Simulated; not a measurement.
# Transmission past a defect: Ir wire of staggered 4-rings about a central row, divacancy of Ir and Ir

What does the defect do to the conductance?

Program: an electronic-structure code. Level of theory: DFT PBE, plane waves, PAW; relaxation of a wire's period, in the first sound run; inputs show where later runs differ. Results are calculated unless marked as measured.

### Step 1. The structure

The cell holds 10 atoms: 10 Ir. Its edges and angles: a = 11.397 Å, b = 11.397 Å, c = 4.707 Å, α = 90.0°, β = 90.0°, γ = 90.0°. Vacuum lies along a and b. The structure's axis is c.

### Step 2. The relaxed wire

Band widths follow the bond lengths, so the wire is relaxed first. The atoms and the third cell vector are free; the box across stays fixed as vacuum. Moments are seeded so that a magnetic state can form if it lies lower. A Fermi-Dirac smearing is set since the result may be a metal. The pressure printed is a third of the stress's trace over the whole box, vacuum included; only the stress along the axis is relaxed.

input.yaml reads:

```yaml
crystal:
  lattice:
    - [11.397, 0.0, 0.0]
    - [0.0, 11.397, 0.0]
    - [0.0, 0.0, 4.7067855783]
  atoms:
    - { symbol: Ir, position: [0.29832412, 0.500014278, 0.0], spin: 0.8 }
    - { symbol: Ir, position: [0.500014278, 0.701704435, 0.0], spin: 0.8 }
    - { symbol: Ir, position: [0.500014278, 0.29832412, 0.0], spin: 0.8 }
    - { symbol: Ir, position: [0.701704435, 0.500014278, 0.0], spin: 0.8 }
    - { symbol: Ir, position: [0.500014278, 0.500014278, 0.25], spin: 0.8 }
    - { symbol: Ir, position: [0.3573978, 0.642630756, 0.5], spin: 0.8 }
    - { symbol: Ir, position: [0.3573978, 0.3573978, 0.5], spin: 0.8 }
    - { symbol: Ir, position: [0.642630756, 0.642630756, 0.5], spin: 0.8 }
    - { symbol: Ir, position: [0.642630756, 0.3573978, 0.5], spin: 0.8 }
    - { symbol: Ir, position: [0.500014278, 0.500014278, 0.75], spin: 0.8 }
magnetization:
  spin_polarized: true
kpoints:
  mp_grid: { grid: [1, 1, 17] }
scf:
  occupations: { method: fermi_dirac, width: 0.05 }
hamiltonian:
  xc: pbe
relax:
  cell: { fix: [a, b, alpha, beta, gamma] }
  max_steps: 60
```

Started as:

```sh
$ dft run input.yaml --threads 16 --pin off --max-ram 61440MiB --backend cuda --events-out ev --progress --plain --runs-dir out --max-vram 78GiB
```

Numbers of over 12 decimals in the logs are rounded to 6 here.

The log of the run:

```text
Engine: dft, aarch64-unknown-linux-gnu
Pseudopotentials: kind: paw
Pseudopotential: Ir, paw, valence charge 17, recommended cutoff 420 eV (normal), Ir.paw
Functional definition: PBE
  parameter kappa = 0.804
  parameter beta = 0.066725
  exchange = pbe_x(kappa = kappa, mu = beta*pi^2/3)
  correlation = pbe_c(beta = beta)
concurrent solve slots: 10 of 16 are kept, ahead of what memory takes: no pass of the eigensolver takes more rounds on 10
[...]
Crystal: 10 atoms, lattice volume = 611.372 Å³
Basis set: ecut = 420 eV, 11935 PW (Γ), exchange–correlation on 160×160×64 points (8 copies of the dense FFT grid, shifted against one another)
Bands: 107, of which v1, the nominal top of the filled ones, is band 85 counted from 1 (84 counted from 0)
Symmetry: 16 space group operations
Space group: P4/mmm (ITA 123), of the structure as read, at distance tolerance 8.5e-5 Å
Magnetic group: BNS 123.339 (UNI 999), of the structure as read, at distance tolerance 8.5e-5 Å
k-points: 9 of 17
Non-local potential: Ir, projectors of the file, l = 0: 3, l = 1: 2, l = 2: 2, l = 3: 1
PAW form: soft (Blöchl's): semilocal exchange-correlation on the pseudo side does not see the compensation charge
PAW one-centre angular grid: Ir, 590 points (default); XC on 64 Gauss nodes
Initial density: superposition of atomic densities (neutral atoms: chi_scale 0, normalization atom)
Starting moments: Σ|m| = 8 μB on 10 of 10 sites
Initial wavefunctions: pseudopotential atomic-orbital guess
[...]
Functional: x = pbe(κ = 0.804, μ = 0.219515), c = pbe(β = 0.066725)
SCF iter   1: F=—  HF=-119326.717433 eV  |F-HF|=—  |Δ(HF+E_count)|=         —  Δρ=1.83e-2 (↑1.83e-2 ↓1.59e-2)  dr2=1.01e1  dr2_m=2.43e-1  M=5.543 μB ∫|m|=5.565 μB  β_m=0.30  ethr=3.10e-3  ⟨swp⟩=8.5  Hψ=8039  notcnv=0  defer=10
Mixer restart at iter 1: flushing history
preconditioner: auto → LDOS  [metal: Δε(μ)=0.009 eV  Ē_g=5.416 eV  σ=0.050 eV  W_gap=0.04  n_scr=118 (ndim 8)  ℏωp=14.2 eV  f_vac=0.597  D(μ)=31.60/eV (n_scr^D=276)]
spin=Collinear: LDOS preconditioning applied to the charge; magnetization (m = ρ↑ − ρ↓) channel mixes plain (no charge-response kernel on spin).
SCF iter   2: F=—  HF=-119326.878261 eV  |F-HF|=—  |Δ(HF+E_count)|=   1.61e-1  Δρ=1.15e-2 (↑1.15e-2 ↓9.89e-3)  dr2=2.38e0  dr2_m=1.56e-1  M=5.369 μB ∫|m|=5.405 μB  β_m=0.43  ethr=3.10e-3  ⟨swp⟩=2.0  Hψ=3320  notcnv=0  defer=95
[...]
SCF iter  14: F=-119328.924951 eV  HF=-119328.924951 eV  |F-HF|=1.70e-9  |Δ(HF+E_count)|=   1.56e-9  Δρ=2.73e-7 (↑2.73e-7 ↓2.13e-7)  dr2=1.96e-9  dr2_m=1.34e-10  M=2.195 μB ∫|m|=2.361 μB  ethr=3.18e-12  ⟨swp⟩=2.8  Hψ=3949  notcnv=0
SCF 1 converged in 14 iterations: F = -119328.924951 eV  dr2 = 1.96e-9
  greatest PAW one-centre occupation: 1.000 electrons in one spin orbital (limit 2), on the Ir atom at site 9 (counted from 0), in its partial waves of l = 0
relax step   1: F+E_penalty+E_count = -119328.92495132 eV  Δ(F+E_penalty+E_count) = +0.000e0 eV  max|allowed force component| = 1.635e0 eV/Å  Δτ_max = 0.0000 Å  P = -2.597 GPa  Ω = 611.372 Å³  fix = [a, b, alpha, beta, gamma]  reactions: a -3.913, b -3.913 GPa  (14 SCF iters, dr2 threshold 1.00e-7 eV, accepted)
concurrent solve slots: 10 of 16 are kept, ahead of what memory takes: no pass of the eigensolver takes more rounds on 10
[...]
Crystal: 10 atoms, lattice volume = 622.534 Å³
Basis set: ecut = 420 eV, 12153 PW (Γ), exchange–correlation on 160×160×64 points (8 copies of the dense FFT grid, shifted against one another)
[...]
Starting moments: Σ|m| = 8 μB on 10 of 10 sites; this step starts from the density that it was given
[...]
iter 1 solved again at ethr=8.11e-4 eV; its pass at ethr=3.10e-3 eV (dr2=1.38e0 eV) is discarded
SCF iter   1: F=—  HF=-119328.919961 eV  |F-HF|=—  |Δ(HF+E_count)|=         —  Δρ=1.27e-2 (↑1.19e-2 ↓1.27e-2)  dr2=1.41e0  dr2_m=2.43e-1  M=0.933 μB ∫|m|=1.151 μB  β_m=0.30  ethr=8.11e-4  ⟨swp⟩=2.4  Hψ=9774  notcnv=0
preconditioner: auto → LDOS  [metal: Δε(μ)=0.006 eV  Ē_g=5.967 eV  σ=0.050 eV  W_gap=0.03  n_scr=118 (ndim 8)  ℏωp=14.1 eV  f_vac=0.642  D(μ)=14.42/eV (n_scr^D=94)]
[...]
SCF 2 converged in 14 iterations: F = -119329.014883 eV  dr2 = 1.10e-8
[...]
SCF 3 converged in 25 iterations: F = -119329.793346 eV  dr2 = 1.69e-9
[...]
SCF 4 converged in 11 iterations: F = -119329.821371 eV  dr2 = 5.88e-9
[...]
SCF 5 converged in 11 iterations: F = -119329.822228 eV  dr2 = 4.81e-10
[...]
SCF 6 converged in 12 iterations: F = -119329.824371 eV  dr2 = 6.21e-12
[...]
SCF converged after 12 iterations
[...]
k-point 1 ↑: bands = ["-92.4247", "-92.3359", "-89.7055", "-89.7037", "-89.7037", "-89.6975", "-89.6970", "-89.6947", "-89.6946", "-89.6946", "-49.9873", "-49.4102", "-49.4102", "-49.2308", "-49.2308", "-48.7925", "-46.8754", "-46.8106", "-46.8106", "-46.7915", "-46.7914", "-46.7645", "-46.7413", "-46.7320", "-46.7320", "-46.6649", "-46.6649", "-46.6297", "-46.6287", "-46.5561", "-46.5561", "-46.5170", "-46.4341",  [...]
  k-point 2 ↑: bands = ["-92.4224", "-92.3382", "-89.7052", "-89.7035", "-89.7035", "-89.6975", "-89.6970", "-89.6949", "-89.6948", "-89.6948", "-49.9588", "-49.4058", "-49.4058", "-49.2356", "-49.2356", "-48.8259", "-46.8720", "-46.8084", "-46.8084", "-46.7915", "-46.7914", "-46.7718", "-46.7338", "-46.7338", "-46.7305", "-46.6632", "-46.6632", "-46.6326", "-46.6317", "-46.5604", "-46.5604", "-46.5223", "-46.4311",  [...]
  k-point 8 ↓: bands = ["-92.3707", "-92.3624", "-89.6478", "-89.6468", "-89.6468", "-89.6455", "-89.6448", "-89.6446", "-89.6446", "-89.6428", "-49.4690", "-49.3574", "-49.3045", "-49.3045", "-49.2876", "-49.2876", "-46.7886", "-46.7796", "-46.7550", "-46.7533", "-46.7363", "-46.7363", "-46.7288", "-46.7288", "-46.5906", "-46.5885", "-46.5699", "-46.5642", "-46.5642", "-46.5539", "-46.5539", "-46.5497", "-46.3098",  [...]
--- Relaxed structure (5 steps of the walk, 5 accepted, 1 SCFs on fresh bases) ---
  F+E_penalty+E_count = -119329.82437101 eV   max|allowed force component| = 4.586e-3 eV/Å   (the final SCF, on the basis selected at the relaxed cell)
  cell:  # Å, volume = 634.9013 Å³
    - [11.397, 0.0, 0.0]
    - [0.0, 11.397, 0.0]
    - [0.0, 0.0, 4.887932]
  atoms:
    - { symbol: Ir, position: [0.309360, 0.5000142779, 0.0] }
    - { symbol: Ir, position: [0.5000142779, 0.690668, 0.0] }
    - { symbol: Ir, position: [0.5000142779, 0.309360, 0.0] }
    - { symbol: Ir, position: [0.690668, 0.5000142779, 0.0] }
    - { symbol: Ir, position: [0.5000142779, 0.5000142779, 0.250083] }
    - { symbol: Ir, position: [0.365182, 0.634846, 0.500000] }
    - { symbol: Ir, position: [0.365182, 0.365182, 0.500000] }
    - { symbol: Ir, position: [0.634846, 0.634846, 0.500000] }
    - { symbol: Ir, position: [0.634846, 0.365182, 0.500000] }
    - { symbol: Ir, position: [0.5000142779, 0.5000142779, 0.749917] }
```

It took 15 s on 1 × NVIDIA GB200 with 16 threads of Arm Neoverse V2, shared host; peak memory 1.3 GiB.

The steps of the relaxation:

```csv
step,energy less that of the first step (eV),largest force component (eV/Å),pressure (GPa),volume (Å³)
1,0.0000,1.6352,-2.60,611.37
2,-0.0899,2.2939,5.15,622.53
3,-0.8684,0.3858,-0.74,634.00
4,-0.8964,0.0704,-0.11,634.29
5,-0.8973,0.0046,0.02,634.90
6,-0.8994,0.0046,0.01,634.90
```

The log counts 1 steps on a newly chosen plane-wave basis, not all of them marked here; energy and pressure can jump at such steps.

The run keeps the 16 symmetry operations that it works with, so distortions that break them were not tested.

```csv
cell as run,before,after,change
c (Å),4.707,4.888,+3.8 %
```

The atoms that moved most (Å, along periodic axes as changes of fractional coordinates times the final cell, across vacuum about the mean position):

```csv
atom,dx,dy,dz,length
Ir1,0.126,0.000,0.000,0.126
Ir3,0.000,0.126,0.000,0.126
Ir2,0.000,-0.126,0.000,0.126
Ir4,-0.126,0.000,0.000,0.126
Ir8,-0.089,-0.089,0.000,0.125
Ir6,0.089,-0.089,0.000,0.125
Ir9,-0.089,0.089,0.000,0.125
Ir7,0.089,0.089,0.000,0.125
```

Final coordinates:

```cif
data_structure
_symmetry_space_group_name_H-M 'P 1'
_symmetry_Int_Tables_number 1
_cell_length_a 11.3970
_cell_length_b 11.3970
_cell_length_c 4.8879
_cell_angle_alpha 90.000
_cell_angle_beta 90.000
_cell_angle_gamma 90.000
_cell_volume 634.90
loop_
_atom_site_label
_atom_site_type_symbol
_atom_site_fract_x
_atom_site_fract_y
_atom_site_fract_z
_atom_site_occupancy
Ir1 Ir 0.30936 0.50001 0.00000 1
Ir2 Ir 0.50001 0.69067 0.00000 1
Ir3 Ir 0.50001 0.30936 0.00000 1
Ir4 Ir 0.69067 0.50001 0.00000 1
Ir5 Ir 0.50001 0.50001 0.25008 1
Ir6 Ir 0.36518 0.63485 0.50000 1
Ir7 Ir 0.36518 0.36518 0.50000 1
Ir8 Ir 0.63485 0.63485 0.50000 1
Ir9 Ir 0.63485 0.36518 0.50000 1
Ir10 Ir 0.50001 0.50001 0.74992 1
```

This step gave:

```
energy at zero smearing    : -119329.7537 eV
total moment               : 0.9697 μB
absolute moment            : 1.018 μB
cell length along the wire : 4.888 Å
```

The cell's length comes to 4.888 Å with an absolute moment of 1.02 μB a cell.

### Step 3. The perfect wire

This step: DFT PBE, plane waves, PAW; channels and complex bands of a perfect wire.

At the relaxed period the Bloch states of the perfect wire are found at each energy: those that move forward count the open channels, and those that decay describe how a disturbance dies away inside the wire itself. An energy step of 0.035 eV is under the 0.039 eV that the program asks for its thermal average at 300 K.

input.yaml reads:

```yaml
crystal:
  lattice:
    - [11.397, 0.0, 0.0]
    - [0.0, 11.397, 0.0]
    - [0.0, 0.0, 4.8879316834]
  atoms:
    - { symbol: Ir, position: [0.309360104, 0.500014278, 0.0], spin: 0.12 }
    - { symbol: Ir, position: [0.500014278, 0.690668452, 0.0], spin: 0.12 }
    - { symbol: Ir, position: [0.500014278, 0.309360104, 0.0], spin: 0.12 }
    - { symbol: Ir, position: [0.690668452, 0.500014278, 0.0], spin: 0.12 }
    - { symbol: Ir, position: [0.500014278, 0.500014278, 0.250082911] }
    - { symbol: Ir, position: [0.365182209, 0.634846347, 0.5], spin: 0.12 }
    - { symbol: Ir, position: [0.365182209, 0.365182209, 0.5], spin: 0.12 }
    - { symbol: Ir, position: [0.634846347, 0.634846347, 0.5], spin: 0.12 }
    - { symbol: Ir, position: [0.634846347, 0.365182209, 0.5], spin: 0.12 }
    - { symbol: Ir, position: [0.500014278, 0.500014278, 0.749917089] }
magnetization:
  spin_polarized: true
kpoints:
  mp_grid: { grid: [1, 1, 17] }
scf:
  occupations: { method: fermi_dirac, width: 0.05 }
hamiltonian:
  xc: pbe
output:
  transmission:
    e_range: [-1.5, 1.5]
    de: 0.035
    kmesh: [1, 1]
    reduced_basis: true
    leads: [[0, 0]]
```

The log of the run:

```text
[...]
Crystal: 10 atoms, lattice volume = 634.901 Å³
Basis set: ecut = 420 eV, 12385 PW (Γ)
Bands: 103, of which v1, the nominal top of the filled ones, is band 85 counted from 1 (84 counted from 0)
Symmetry: 16 space group operations
[...]
k-points: 9 of 17
[...]
Starting moments: Σ|m| = 0.96 μB on 8 of 10 sites
[...]
SCF iter   1: F=—  HF=-119327.930338 eV  |F-HF|=—  |Δ(HF+E_count)|=         —  Δρ=1.65e-2 (↑1.65e-2 ↓1.59e-2)  dr2=1.25e1  dr2_m=1.29e-2  M=1.002 μB ∫|m|=1.009 μB  β_m=0.30  ethr=3.10e-3  ⟨swp⟩=8.1  Hψ=7921  notcnv=0  defer=4
[...]
SCF iter   6: F=—  HF=-119329.824467 eV  |F-HF|=—  |Δ(HF+E_count)|=   2.01e-3  Δρ=1.69e-4 (↑1.69e-4 ↓1.30e-4)  dr2=3.91e-4  dr2_m=7.43e-5  M=0.883 μB ∫|m|=0.925 μB  β_m=0.77  ethr=1.24e-6  ⟨swp⟩=2.3  Hψ=3084  notcnv=0  defer=50
[...]
SCF iter  14: F=—  HF=-119329.824453 eV  |F-HF|=—  |Δ(HF+E_count)|=   4.26e-9  Δρ=1.10e-6 (↑1.10e-6 ↓7.35e-7)  dr2=3.05e-9  dr2_m=4.52e-9  M=0.970 μB ∫|m|=1.018 μB  β_m=0.97  ethr=7.70e-12  ⟨swp⟩=2.5  Hψ=3397  notcnv=0  defer=50
[...]
SCF iter  16: F=-119329.824453 eV  HF=-119329.824453 eV  |F-HF|=2.60e-9  |Δ(HF+E_count)|=   1.80e-9  Δρ=4.39e-7 (↑4.39e-7 ↓2.65e-7)  dr2=3.37e-9  dr2_m=1.00e-10  M=0.970 μB ∫|m|=1.018 μB  ethr=1.46e-12  ⟨swp⟩=10.6  Hψ=7221  notcnv=0
SCF 1 converged in 16 iterations: F = -119329.824453 eV  dr2 = 3.37e-9
[...]
transmission: 10 of 20 steps passed
transmission: 20 of 20 steps passed
SCF converged after 16 iterations
Magnetization: 0.9695 μB (85.4848 up, 84.5152 down)
Absolute magnetization: 1.0177 μB (∫|ρ↑−ρ↓|, with the PAW one-centre terms)
[...]
Per-site moments (μB) at R_I (Å): [(0.097163, 1.028413), (0.097163, 1.028413), (0.097163, 1.028413), (0.097163, 1.028413), (0.020884, 1.007802), (0.092360, 1.028361), (0.092360, 1.028361), (0.092360, 1.028361), (0.092360, 1.028361), (0.020884, 1.007802)]
Free energy (F): -119329.824453 eV
[...]
Internal energy: -119329.683140 eV  (E = F + TS)
E sigma→0 (E₀):  -119329.753797 eV
Entropy (-TS):   -0.141314 eV (-14.131 meV/atom)
Fermi energy:    1.914884 eV
[...]
--- Band table (eV; the first three rows and the last of 18) ---
[...]
--- Transmission ---
  basis      : 1137 plane waves across, 10 finite elements along
  points     : 1, standing for a mesh of 1 x 1
  on the GPU : 1 up, 1 down of these points
  filling    : by the input's occupations and mesh, since the crystals that have channels conduct as metals do. If one of these is a semiconductor, that mesh has misplaced its level
  energies   : 86 from -1.500000 to 1.475000 eV about the Fermi level, 0.035000 eV apart; the leads are filled to 0.000000 eV, and channels, transmission and decay are at 0.005000 eV
  crystal 0  : Ir10, at the sites [0, 0], period 4.8879 Å: whole cells are its period
    offset         : up to 0.0000 Å between an atom of the period and one for which it stands
    filled         : 0.5 meV over the level at which it is neutral
    channels       : 9.000000e0 up, 7.000000e0 down
    conductance    : 3.8796e14 S/m² at 300 K; may be off by some 0.1 % by where its bands' edges are placed, 0.0 % from the distance to neutral
```

Run time: 9.5 min. Hardware: 1 × NVIDIA GB200 with 16 threads; peak memory 13 GiB.

The column dr2 measures how far the density is from self-consistency, as an energy; F and HF (Harris–Foulkes) agree once it is small.

This step gave:

```
energy at zero smearing                                   : -119329.7538 eV
total moment                                              : 0.9695 μB
channels at the energy nearest the Fermi level, spin up   : 9
channels at the energy nearest the Fermi level, spin down : 7
conductance of the lead as this run defines it            : 6.504 G₀
band gap                                                  : 0 eV
```

The open channels of the lead by energy, zero at the Fermi level:

```csv
energy (eV),spin up,spin down
-1.50,5,5
-1.43,5,5
-1.32,7,7
-1.25,7,7
-1.19,7,7
-1.11,6,7
-1.01,6,6
-0.94,5,6
-0.87,10,4
-0.77,12,10
-0.69,14,12
-0.62,10,10
-0.52,12,10
-0.45,12,12
-0.38,12,12
-0.31,8,12
-0.20,8,8
-0.14,5,8
-0.07,7,7
0.01,9,7
0.04,5,7
0.11,5,7
0.18,5,7
0.28,7,6
0.35,7,7
0.42,7,7
0.49,5,9
0.60,5,5
0.67,11,5
0.74,4,7
0.84,5,5
0.92,6,6
0.98,5,6
1.09,5,5
1.16,5,5
1.23,6,5
1.30,6,6
1.41,6,6
1.48,6,6
```

Spin up; the slowest values at each energy, most degenerate partners merged, listed up to 1.5 1/Å. The Im kz of the slowest decaying states by energy, zero at the Fermi level:

```csv
energy (eV),decay 1 (Å⁻¹),decay 2 (Å⁻¹),decay 3 (Å⁻¹),decay 4 (Å⁻¹)
-1.395,0.179,0.242,0.365,0.367
-1.185,0.163,0.196,0.287,0.344
-1.010,0.0276,0.112,0.129,0.165
-0.800,0.131,0.403,0.511,0.517
-0.590,0.0626,0.0998,0.119,0.204
-0.415,0.143,0.208,0.288,0.374
-0.205,0.170,0.189,0.249,0.264
0.005,0.18,0.203,0.210,0.250
0.215,0.168,0.260,0.283,0.285
0.390,0.0962,0.226,0.329,0.336
0.600,0.117,0.212,0.248,0.333
0.810,0.0165,0.0766,0.324,0.327
0.985,0.0321,0.137,0.311,0.421
1.195,0.0814,0.152,0.182,0.381
1.405,0.208,0.216,0.333,0.488
```

Spin down; the slowest values at each energy, most degenerate partners merged, listed up to 1.5 1/Å. Im kz of the slowest decaying states against energy, zero at the Fermi level:

```csv
energy (eV),decay 1 (Å⁻¹),decay 2 (Å⁻¹),decay 3 (Å⁻¹),decay 4 (Å⁻¹)
-1.395,0.0476,0.0508,0.173,0.248
-1.185,0.171,0.211,0.322,0.349
-1.010,0.0404,0.146,0.161,0.233
-0.800,0.0764,0.117,0.381,0.513
-0.590,0.0312,0.081,0.0836,0.441
-0.415,0.138,0.153,0.196,0.397
-0.205,0.146,0.169,0.231,0.281
0.005,0.182,0.187,0.200,0.232
0.215,0.146,0.153,0.175,0.233
0.390,0.128,0.230,0.311,0.313
0.600,0.153,0.186,0.244,0.320
0.810,0.0561,0.256,0.317,0.333
0.985,0.128,0.304,0.382,0.411
1.195,0.133,0.160,0.176,0.365
1.405,0.196,0.211,0.338,0.453
```

By hand: the program gives 3.8796 × 10^14 S/m² over the cell's cross-section of 129.89 Å² = 1.299 × 10^-18 m², so one cell conducts 5.039 × 10^-4 S. Divided by G0 = 2e²/h = 7.748 × 10^-5 S this is 6.50 G0, a resistance of 1.98 kΩ.

At the computed energy nearest the Fermi level there are 9 spin-up and 7 spin-down channels, and the thermal average gives 6.50 G₀.

(Part 1 of 3 ends here.)

[Logs are printed without paths, hosts, clocks, repeated set-up lines and the standing remarks that a program may print on its own settings, such as how far it seeks lower states.]

[Hosts, paths, dates, database ids (printed as entryN), source tags and the programs' standing remarks are cut or masked in the printed files.]
